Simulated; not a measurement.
# A defect in a wire: Fe wire along [100], 3 atoms a period, O in place of one Fe

Aim: how much does this defect scatter, and at which energies?

Main program and level: unnamed code; DFT PBE, plane waves, PAW; relaxation of a wire's period, in the first sound run; inputs show where later runs differ.

Report form: the programs' logs are mostly left out.

### Step 1. Starting point

The cell holds 3 atoms: 3 Fe. Its edges and angles: a = 9.630 Å, b = 8.215 Å, c = 2.830 Å, α = 90.0°, β = 90.0°, γ = 90.0°. Vacuum lies along a and b. The structure's axis is c.

### Step 2. Relaxation of atoms and period

Band widths follow the bond lengths, so the wire is relaxed first. The atoms and the third cell vector are free; the box across stays fixed as vacuum. Moments are seeded so that a magnetic state can form if it lies lower. A Fermi-Dirac smearing is set since the result may be a metal. The pressure printed is a third of the stress's trace over the whole box, vacuum included; only the stress along the axis is relaxed.

The input, input.yaml:

```yaml
crystal:
  lattice:
    - [9.63, 0.0, 0.0]
    - [0.0, 8.215, 0.0]
    - [0.0, 0.0, 2.83]
  atoms:
    - { symbol: Fe, position: [0.5, 0.413877054, 0.0], spin: 2.4 }
    - { symbol: Fe, position: [0.353063344, 0.586122946, 0.5], spin: 2.4 }
    - { symbol: Fe, position: [0.646936656, 0.586122946, 0.5], spin: 2.4 }
magnetization:
  spin_polarized: true
kpoints:
  mp_grid: { grid: [1, 1, 29] }
scf:
  occupations: { method: fermi_dirac, width: 0.05 }
hamiltonian:
  xc: pbe
relax:
  cell: { fix: [a, b, alpha, beta, gamma] }
  max_steps: 60
```

Started as:

```console
$ dft run input.yaml --threads 8 --pin off --max-ram 16384MiB --backend cpu --events-out ev --progress --plain --runs-dir out
```

Wall time 28 s (8 threads of Arm Neoverse V2, shared host); peak memory 0.73 GiB.

The steps of the relaxation:

```csv
step,energy less that of the first step (eV),largest force component (eV/Å),pressure (GPa),volume (Å³)
1,0.0000,1.5509,-2.42,223.88
2,-0.5494,0.8651,-1.17,218.14
3,-0.5159,1.8948,0.74,213.22
4,-0.6637,0.3819,-0.56,212.90
5,-0.7121,0.1481,-0.04,207.52
6,-0.7230,0.1275,0.15,203.86
7,-0.7254,0.0122,0.06,202.43
8,-0.7254,0.0016,0.06,202.24
9*,-0.7228,0.0023,0.07,202.24
```

Relaxation steps marked * repeat the geometry before them on a plane-wave basis chosen anew for their cell, so energy and pressure can jump there. Relaxation step 3 was tried and not accepted.

Forces are held to the 4 operations that the run works with; a distortion that breaks them can't arise in this run.

```csv
cell as run,before,after,change
c (Å),2.830,2.556,-9.7 %
```

The atoms that moved most (Å, along periodic axes as changes of fractional coordinates times the final cell, across vacuum about the mean position):

```csv
atom,dx,dy,dz,length
Fe2,0.279,0.081,0.000,0.290
Fe3,-0.279,0.081,0.000,0.290
Fe1,0.000,-0.163,0.000,0.163
```

Final coordinates:

```xyz
3
Lattice="9.6300 0.0000 0.0000 0.0000 8.2150 0.0000 0.0000 0.0000 2.5564" Properties=species:S:1:pos:R:3
Fe    4.8150    3.2373    0.0000
Fe    3.6786    4.8963    1.2782
Fe    5.9514    4.8963    1.2782
```

Numbers from this step:

```yaml
energy_at_zero_smearing: -13435.8513 eV
total_moment: 9.389 μB
absolute_moment: 9.656 μB
cell_length_along_the_wire: 2.556 Å
```

Site moment by atom:

```csv
atom,site moment (μB)
Fe1,2.82
Fe2,2.81
Fe3,2.81
```

The cell's length comes to 2.556 Å with an absolute moment of 9.66 μB a cell.

### Step 3. Bands of the perfect wire

This step: DFT PBE, plane waves, PAW; channels and complex bands of a perfect wire.

At the relaxed period the Bloch states of the perfect wire are found at each energy: those that move forward count the open channels, and those that decay describe how a disturbance dies away inside the wire itself. An energy step of 0.05 eV is too coarse for the program's thermal average, and saves time.

The input, input.yaml:

```yaml
crystal:
  lattice:
    - [9.63, 0.0, 0.0]
    - [0.0, 8.215, 0.0]
    - [0.0, 0.0, 2.5563899871]
  atoms:
    - { symbol: Fe, position: [0.5, 0.394074805, 0.0], spin: 2.82 }
    - { symbol: Fe, position: [0.38199038, 0.596024071, 0.5], spin: 2.81 }
    - { symbol: Fe, position: [0.61800962, 0.596024071, 0.5], spin: 2.81 }
magnetization:
  spin_polarized: true
kpoints:
  mp_grid: { grid: [1, 1, 32] }
scf:
  occupations: { method: fermi_dirac, width: 0.05 }
hamiltonian:
  xc: pbe
output:
  transmission:
    e_range: [-1.5, 1.5]
    de: 0.05
    kmesh: [1, 1]
    reduced_basis: true
    leads: [[0, 0]]
basis:
  ecutwfc: "340 eV"
```

Elapsed: 35 s, on 8 threads; peak memory 1.2 GiB.

This step gave:

```yaml
energy_at_zero_smearing: -13435.7095 eV
total_moment: 9.375 μB
absolute_moment: 9.645 μB
channels_at_the_energy_nearest_the_fermi_level_spin_up: 3
channels_at_the_energy_nearest_the_fermi_level_spin_down: 3
band_gap: 0 eV
```

The open channels of the lead by energy, zero at the Fermi level:

```csv
energy (eV),spin up,spin down
-1.50,2,2
-1.40,6,1
-1.35,6,1
-1.25,4,2
-1.20,4,1
-1.10,5,1
-1.00,6,2
-0.95,2,2
-0.85,4,2
-0.75,3,2
-0.70,3,2
-0.60,3,3
-0.55,3,3
-0.45,3,3
-0.35,3,3
-0.30,3,5
-0.20,3,5
-0.10,3,3
-0.05,3,3
0.00,3,3
0.05,3,5
0.10,3,5
0.20,3,3
0.30,3,3
0.35,3,2
0.45,3,3
0.55,3,3
0.60,3,3
0.70,3,3
0.75,3,3
0.85,3,2
0.95,3,2
1.00,4,2
1.10,4,3
1.20,3,6
1.25,3,3
1.35,3,3
1.40,3,3
1.50,3,4
```

Spin up; the slowest values at each energy, most degenerate partners merged, listed up to 1.5 1/Å. The Im kz of the slowest decaying states by energy, zero at the Fermi level:

```csv
energy (eV),decay 1 (Å⁻¹),decay 2 (Å⁻¹),decay 3 (Å⁻¹),decay 4 (Å⁻¹)
-1.50,0.044,0.184,0.184,0.192
-1.40,0.177,0.281,0.475,0.588
-1.25,0.0610,0.0734,0.144,0.370
-1.15,0.0481,0.100,0.366,0.415
-1.00,0.472,0.493,0.547,0.757
-0.90,0.504,0.544,0.589,0.758
-0.80,0.102,0.135,0.532,0.542
-0.65,0.173,0.197,0.223,0.539
-0.55,0.199,0.258,0.268,0.536
-0.40,0.225,0.294,0.341,0.531
-0.30,0.236,0.312,0.380,0.527
-0.20,0.243,0.325,0.414,0.522
-0.05,0.247,0.340,0.459,0.513
0.00,0.247,0.344,0.472,0.510
0.05,0.246,0.347,0.486,0.506
0.20,0.240,0.353,0.494,0.523
0.30,0.232,0.354,0.484,0.546
0.40,0.221,0.354,0.474,0.568
0.55,0.197,0.351,0.455,0.598
0.65,0.176,0.347,0.442,0.617
0.80,0.130,0.337,0.418,0.645
0.90,0.0797,0.329,0.401,0.662
1.00,0.319,0.382,0.678,0.788
1.15,0.301,0.350,0.702,0.791
1.25,0.0287,0.286,0.325,0.717
1.40,0.0411,0.260,0.283,0.738
1.50,0.0437,0.239,0.248,0.743
```

Spin down; the slowest values at each energy, most degenerate partners merged, listed up to 1.5 1/Å. Im kz of the slowest decaying states against energy, zero at the Fermi level:

```csv
energy (eV),decay 1 (Å⁻¹),decay 2 (Å⁻¹),decay 3 (Å⁻¹),decay 4 (Å⁻¹)
-1.400,0.116,0.169,0.198,0.380
-1.200,0.117,0.186,0.252,0.343
-1.000,0.142,0.253,0.293,0.490
-0.800,0.0960,0.275,0.307,0.412
-0.600,0.105,0.304,0.384,0.448
-0.400,0.0608,0.284,0.388,0.620
-0.200,0.238,0.375,0.469,0.550
0.000,0.0559,0.110,0.340,0.361
0.200,0.0570,0.163,0.221,0.276
0.400,0.0203,0.101,0.128,0.142
0.600,0.160,0.174,0.175,0.178
0.800,0.0544,0.183,0.205,0.211
1.000,0.0347,0.0810,0.133,0.269
1.200,0.0768,0.142,0.324,0.332
1.400,0.0505,0.120,0.203,0.231
```

At the computed energy nearest the Fermi level there are 3 spin-up and 3 spin-down channels.

### Step 4. Relaxation of the scattering region

This step: DFT PBE, plane waves, PAW; relaxation of a junction in a wire, ends held.

System of this step: Fe wire along [100], 3 atoms a period, O in place of one Fe. The cell holds 27 atoms: 26 Fe and 1 O. Cell: a = 9.630 Å, b = 8.215 Å, c = 23.008 Å, α = 90.0°, β = 90.0°, γ = 90.0°. Regions: held atoms, 18 atoms (18 Fe); free atoms, 9 atoms (8 Fe and 1 O). Vacuum lies along a and b. The structure's axis is c.

9 atoms at the defect are free to relax, while 18 stay where the perfect wire has them, so that the ends still repeat as a lead. The cutoff is set under the files' recommended one to save time.

The input, input.yaml:

```yaml
crystal:
  lattice:
    - [9.63, 0.0, 0.0]
    - [0.0, 8.215, 0.0]
    - [0.0, 0.0, 23.0075098835]
  atoms:
    - { symbol: Fe, position: [0.5, 0.394074805, 0.0], spin: 2.82 }
    - { symbol: Fe, position: [0.38199038, 0.596024071, 0.055555556], spin: 2.81 }
    - { symbol: Fe, position: [0.61800962, 0.596024071, 0.055555556], spin: 2.81 }
    - { symbol: Fe, position: [0.5, 0.394074805, 0.111111111], spin: 2.82 }
    - { symbol: Fe, position: [0.38199038, 0.596024071, 0.166666667], spin: 2.81 }
    - { symbol: Fe, position: [0.61800962, 0.596024071, 0.166666667], spin: 2.81 }
    - { symbol: Fe, position: [0.5, 0.394074805, 0.222222222], spin: 2.82 }
    - { symbol: Fe, position: [0.38199038, 0.596024071, 0.277777778], spin: 2.81 }
[... 15 atom lines left out ...]
    - { symbol: Fe, position: [0.61800962, 0.596024071, 0.833333333], spin: 2.81 }
    - { symbol: Fe, position: [0.5, 0.394074805, 0.888888889], spin: 2.82 }
    - { symbol: Fe, position: [0.38199038, 0.596024071, 0.944444444], spin: 2.81 }
    - { symbol: Fe, position: [0.61800962, 0.596024071, 0.944444444], spin: 2.81 }
magnetization:
  spin_polarized: true
kpoints:
  mp_grid: { grid: [1, 1, 1] }
scf:
  occupations: { method: fermi_dirac, width: 0.1 }
hamiltonian:
  xc: pbe
relax:
  constraints:
    - { sites: [0, 1, 2, 3, 4, 5, 6, 7, 8, 18, 19, 20, 21, 22, 23, 24, 25, 26] }
  f_tol: 0.07
  max_steps: 30
basis:
  ecutwfc: "340 eV"
```

Elapsed: 2 min, on 8 threads; peak memory 2.3 GiB.

The steps of the relaxation:

```csv
step,energy less that of the first step (eV),largest force component (eV/Å)
1,0.0000,1.9312
2,-0.3982,1.3618
3,-0.6159,0.4463
4,-0.6547,0.1754
5,-0.7093,0.1939
6,-0.7735,0.3435
7,-0.8735,0.2438
8,-0.9387,0.0908
9,-0.9492,0.0898
10,-0.9392,0.2557
11,-0.9582,0.0261
12,-0.9618,0.0289
```

Relaxation step 10 was tried and not accepted.

The atoms that moved most (Å):

```csv
atom,dx,dy,dz,length
Fe14,-0.004,-0.911,0.111,0.918
Fe15,0.004,-0.911,0.111,0.918
Fe16,0.000,-0.641,0.301,0.708
O13,0.000,0.522,-0.254,0.581
Fe17,-0.028,-0.163,-0.128,0.209
Fe18,0.028,-0.163,-0.128,0.209
Fe12,0.021,0.074,-0.082,0.112
Fe11,-0.021,0.074,-0.082,0.112
```

Numbers from this step:

```
energy at zero smearing : -117008.5363 eV
total moment            : 81.51 μB
absolute moment         : 83.82 μB
```

Site moment by element, in μB:

```csv
element,atoms,mean,spread (r.m.s.),least,largest
Fe,26,2.80,0.05,2.64,2.88
O,1,0.17,0.00,0.17,0.17
```

The atoms farthest from the mean of their element:

```csv
atom,"x, y, z (Å)",site moment (μB)
Fe19,"4.82, 3.24, 15.34",2.64
Fe14,"3.67, 3.99, 11.61",2.69
Fe15,"5.96, 3.99, 11.61",2.69
Fe17,"3.65, 4.73, 13.93",2.88
Fe18,"5.98, 4.73, 13.93",2.88
Fe10,"4.82, 3.24, 7.72",2.87
Fe11,"3.66, 4.97, 8.87",2.76
Fe12,"5.97, 4.97, 8.87",2.76
```

The largest force component on a free atom ends at 0.029 eV/Å, under the limit of 0.07. O ends nearest to Fe at 2.01 Å, Fe at 2.01 Å, Fe at 2.01 Å, Fe at 2.01 Å and Fe at 2.31 Å; its sphere holds +0.17 μB. 3 atoms of the wire itself, hydrogen apart, moved by over 0.45 Å, up to 0.92 Å.

### Step 5. Transmission between the leads

This step: DFT PBE, plane waves, PAW; transmission of a junction in a wire.

The cell is now read as a scatterer between two semi-infinite leads, named by two sites one period apart. The scattering states in its self-consistent potential are matched to the leads' states at each energy. One point across is taken, as for a wire in vacuum.

The input, input.yaml:

```yaml
crystal:
  lattice:
    - [9.63, 0.0, 0.0]
    - [0.0, 8.215, 0.0]
    - [0.0, 0.0, 23.0075098835]
  atoms:
    - { symbol: Fe, position: [0.5, 0.394074805, -1.0e-10], spin: 2.82 }
    - { symbol: Fe, position: [0.38199038, 0.596024071, 0.0555555559], spin: 2.81 }
    - { symbol: Fe, position: [0.61800962, 0.596024071, 0.0555555559], spin: 2.81 }
    - { symbol: Fe, position: [0.5, 0.394074805, 0.1111111109], spin: 2.82 }
    - { symbol: Fe, position: [0.38199038, 0.596024071, 0.1666666669], spin: 2.81 }
    - { symbol: Fe, position: [0.61800962, 0.596024071, 0.1666666669], spin: 2.81 }
    - { symbol: Fe, position: [0.5, 0.394074805, 0.2222222219], spin: 2.82 }
    - { symbol: Fe, position: [0.38199038, 0.596024071, 0.2777777779], spin: 2.81 }
[... 15 atom lines left out ...]
    - { symbol: Fe, position: [0.61800962, 0.596024071, 0.8333333329], spin: 2.81 }
    - { symbol: Fe, position: [0.5, 0.394074805, 0.8888888889], spin: 2.82 }
    - { symbol: Fe, position: [0.38199038, 0.596024071, 0.9444444444], spin: 2.81 }
    - { symbol: Fe, position: [0.61800962, 0.596024071, 0.9444444444], spin: 2.81 }
magnetization:
  spin_polarized: true
kpoints:
  mp_grid: { grid: [1, 1, 4] }
scf:
  occupations: { method: fermi_dirac, width: 0.05 }
hamiltonian:
  xc: pbe
output:
  transmission:
    e_range: [-1.5, 1.5]
    de: 0.05
    kmesh: [1, 1]
    reduced_basis: true
    leads: [[24, 0]]
  dos: { projected: true, e_range: [-4, 3] }
  write_potential: true
  write_density: true
  volumetric_format: npy
  elf: true
basis:
  ecutwfc: "340 eV"
```

The job ended after 4.9 min (8 threads; peak memory 7.7 GiB; 28 min of CPU time).

Numbers from this step:

```
energy at zero smearing                                       : -117008.5135 eV
total moment                                                  : 82.07 μB
absolute moment                                               : 84.39 μB
transmission at the energy nearest the Fermi level, spin up   : 1.123
transmission at the energy nearest the Fermi level, spin down : 0.9235
step of the lead's Hamiltonian                                : 29.4 meV
```

Transmission against energy, zero at the Fermi level:

```csv
energy (eV),spin up,spin down
-1.50,0.585,0.0201
-1.35,1.63,0.00251
-1.20,0.602,0.0317
-1.05,1.74,0.00240
-1.00,1.92,0.00175
-0.95,0.529,0.00322
-0.90,1.99,0.453
-0.80,1.25,0.132
-0.65,0.582,0.545
-0.50,0.711,1.18
-0.35,0.871,0.648
-0.20,0.996,1.17
-0.05,1.09,0.939
0.00,1.12,0.924
0.05,1.15,0.971
0.20,1.22,1.27
0.35,1.27,0.0562
0.50,1.32,0.739
0.65,1.36,1.42
0.80,1.39,0.851
0.95,1.40,0.572
1.05,1.45,0.950
1.20,0.921,1.45
1.35,0.812,0.835
1.50,0.820,1.92
```

The open channels of the lead by energy, zero at the Fermi level:

```csv
energy (eV),spin up,spin down
-1.50,2,2
-1.35,6,1
-1.20,4,1
-1.05,6,1
-0.95,2,2
-0.80,4,2
-0.65,3,3
-0.50,3,3
-0.35,3,3
-0.20,3,5
-0.05,3,3
0.00,3,3
0.05,3,5
0.20,3,4
0.35,3,2
0.50,3,3
0.65,3,3
0.80,3,3
0.95,3,2
1.05,4,5
1.20,3,6
1.35,3,3
1.50,3,4
```

Projected DOS an atom over height of the atomic layer and energy from the Fermi level.  broadened by a Gaussian of 0.15 eV, since few k-points sample the long cell.

Values in states/eV, 12 rows by 16 columns, each cell a mean:
```
1.84 1.92 1.85 1.88 2.16 2.21 0.67 1.75 2.61 1.99 1.86 1.91 1.93 1.98 1.87 2.01
1.36 1.54 1.34 1.31 1.52 1.93 0.60 1.64 1.55 1.34 1.26 1.51 1.45 1.45 1.34 1.54
1.43 1.49 1.48 1.33 1.33 1.66 0.60 1.26 1.13 1.33 1.23 1.46 1.35 1.35 1.48 1.48
1.21 1.08 1.10 1.10 0.95 1.02 0.48 1.01 0.98 0.95 1.02 1.04 1.10 1.19 1.14 1.06
1.40 1.16 1.37 1.38 1.39 1.16 0.55 1.53 1.35 1.67 1.49 1.34 1.37 1.19 1.38 1.09
2.05 1.88 2.11 2.01 1.91 1.88 0.73 1.65 2.17 2.11 2.52 2.11 2.05 1.97 2.07 1.86
2.37 2.71 2.40 2.52 2.57 2.43 0.80 1.92 2.60 2.26 2.62 2.48 2.56 2.67 2.45 2.77
2.42 2.40 2.38 2.53 2.29 1.79 0.56 2.39 2.73 2.44 2.23 2.35 2.39 2.40 2.39 2.43
2.15 2.15 2.18 2.05 2.23 2.59 0.77 1.87 1.84 2.08 1.89 2.15 2.09 2.08 2.12 2.05
1.82 1.54 1.75 1.57 1.52 1.60 0.50 1.53 1.38 1.84 1.41 1.71 1.67 1.55 1.80 1.51
1.46 1.54 1.44 1.39 1.38 1.70 0.47 1.13 1.59 1.53 1.47 1.51 1.48 1.58 1.42 1.58
0.72 0.96 0.79 0.87 1.12 1.12 0.28 0.83 1.11 0.82 0.83 0.90 0.83 0.84 0.77 0.97
```
Columns: height of the atomic layer (Å) from 1.28 to 23.0 (not evenly spaced); rows upwards: energy from the Fermi level (eV) from -3.98 to 1.47.

Site moment by element, in μB:

```csv
element,atoms,mean,spread (r.m.s.),least,largest
Fe,26,2.80,0.05,2.65,2.89
O,1,0.18,0.00,0.18,0.18
```

The atoms farthest from the mean of their element:

```csv
atom,"x, y, z (Å)",site moment (μB)
Fe19,"4.82, 3.24, 15.34",2.65
Fe14,"3.67, 3.99, 11.61",2.68
Fe15,"5.96, 3.99, 11.61",2.68
Fe17,"3.65, 4.73, 13.93",2.89
Fe18,"5.98, 4.73, 13.93",2.89
Fe10,"4.82, 3.24, 7.72",2.88
Fe21,"5.95, 4.90, 16.62",2.83
Fe20,"3.68, 4.90, 16.62",2.83
```

Spin density in the cb plane at fractional x = 0.500, with atoms of Fe and O within 0.2 Å of it.

Ten even steps from '0' (0.0 e/Å³) to '9' (5.3 e/Å³), each cell a mean:
```
00000000000000000000000000000000000000000000
00000000000000000000000000000000000000000000
00000000000000000000000000000000000000000000
00000000000000000000000000000000000000000000
00000000000000000000000000000000000000000000
00000000000000000000000000000000000000000000
00000000000000000000000000000000000000000000
00000000000000000000000000000000000000000000
00000000000000000000000000000000000000000000
00000000000000000000000000000000000000000000
00000000000000000000000000000000000000000000
00111000002100000110000000000000000000110000
00484000038400002861000000000000000001761000
00484000038410002861000000000001320001761000
00121000012100000210000000000003951000220000
00000000000000000000000000000002641000000000
00000000000000000000000000000000110000000000
00000000000000000000000000000000000000000000
00000000000000000000000000000000000000000000
00000000000000000000000000000000000000000000
00000000000000000000000000000000000000000000
00000000000000000000000000000000000000000000
```
Columns run along c (16.0 Å, from fractional 0.06 to 0.76 of the cell), rows up along b (8.2 Å). Atoms in or near the plane, at fractional coordinates: Fe at (0.11, 0.39), Fe at (0.22, 0.39), Fe at (0.34, 0.39), O at (0.43, 0.46), Fe at (0.57, 0.32), Fe at (0.67, 0.39).

ELF of down spins in the cb plane at fractional x = 0.500, with atoms of Fe and O within 0.2 Å of it. It is the smooth field of the valence electrons, not physical close to the nuclei.

Values, 12 rows by 16 columns, each cell a mean:
```
0.02 0.02 0.02 0.03 0.03 0.03 0.05 0.05 0.03 0.01 0.00 0.00 0.00 0.01 0.02 0.02
0.15 0.15 0.13 0.22 0.22 0.19 0.26 0.26 0.17 0.05 0.04 0.03 0.05 0.14 0.16 0.16
0.42 0.39 0.38 0.49 0.48 0.45 0.53 0.55 0.40 0.13 0.18 0.18 0.24 0.38 0.39 0.43
0.55 0.50 0.57 0.56 0.55 0.55 0.54 0.65 0.46 0.18 0.41 0.43 0.54 0.51 0.48 0.60
0.46 0.46 0.47 0.47 0.45 0.45 0.45 0.46 0.31 0.22 0.52 0.50 0.57 0.47 0.45 0.47
0.44 0.34 0.46 0.36 0.42 0.45 0.33 0.36 0.66 0.47 0.46 0.45 0.43 0.43 0.36 0.47
0.33 0.49 0.34 0.44 0.34 0.34 0.54 0.25 0.66 0.59 0.41 0.35 0.39 0.34 0.45 0.33
0.30 0.64 0.16 0.56 0.37 0.22 0.72 0.19 0.72 0.40 0.44 0.44 0.40 0.41 0.57 0.14
0.11 0.09 0.17 0.09 0.12 0.18 0.10 0.06 0.22 0.12 0.28 0.53 0.36 0.19 0.08 0.14
0.08 0.02 0.15 0.03 0.08 0.17 0.01 0.02 0.02 0.05 0.14 0.06 0.06 0.11 0.02 0.12
0.02 0.00 0.03 0.01 0.02 0.04 0.00 0.00 0.00 0.02 0.04 0.00 0.02 0.03 0.01 0.02
0.00 0.00 0.00 0.00 0.00 0.00 0.00 0.00 0.00 0.00 0.00 0.00 0.00 0.00 0.00 0.00
```
Columns run along c (16.0 Å, from fractional 0.06 to 0.76 of the cell), rows up along b (8.2 Å). Atoms in or near the plane, at fractional coordinates: Fe at (0.11, 0.39), Fe at (0.22, 0.39), Fe at (0.34, 0.39), O at (0.43, 0.46), Fe at (0.57, 0.32), Fe at (0.67, 0.39).

(Part 1 of 2 ends here.)

[Logs are printed without paths, hosts, clocks, repeated set-up lines and the standing remarks that a program may print on its own settings, such as how far it seeks lower states.]

[Hosts, paths, dates, database ids (printed as entryN), source tags and the programs' standing remarks are cut or masked in the printed files.]
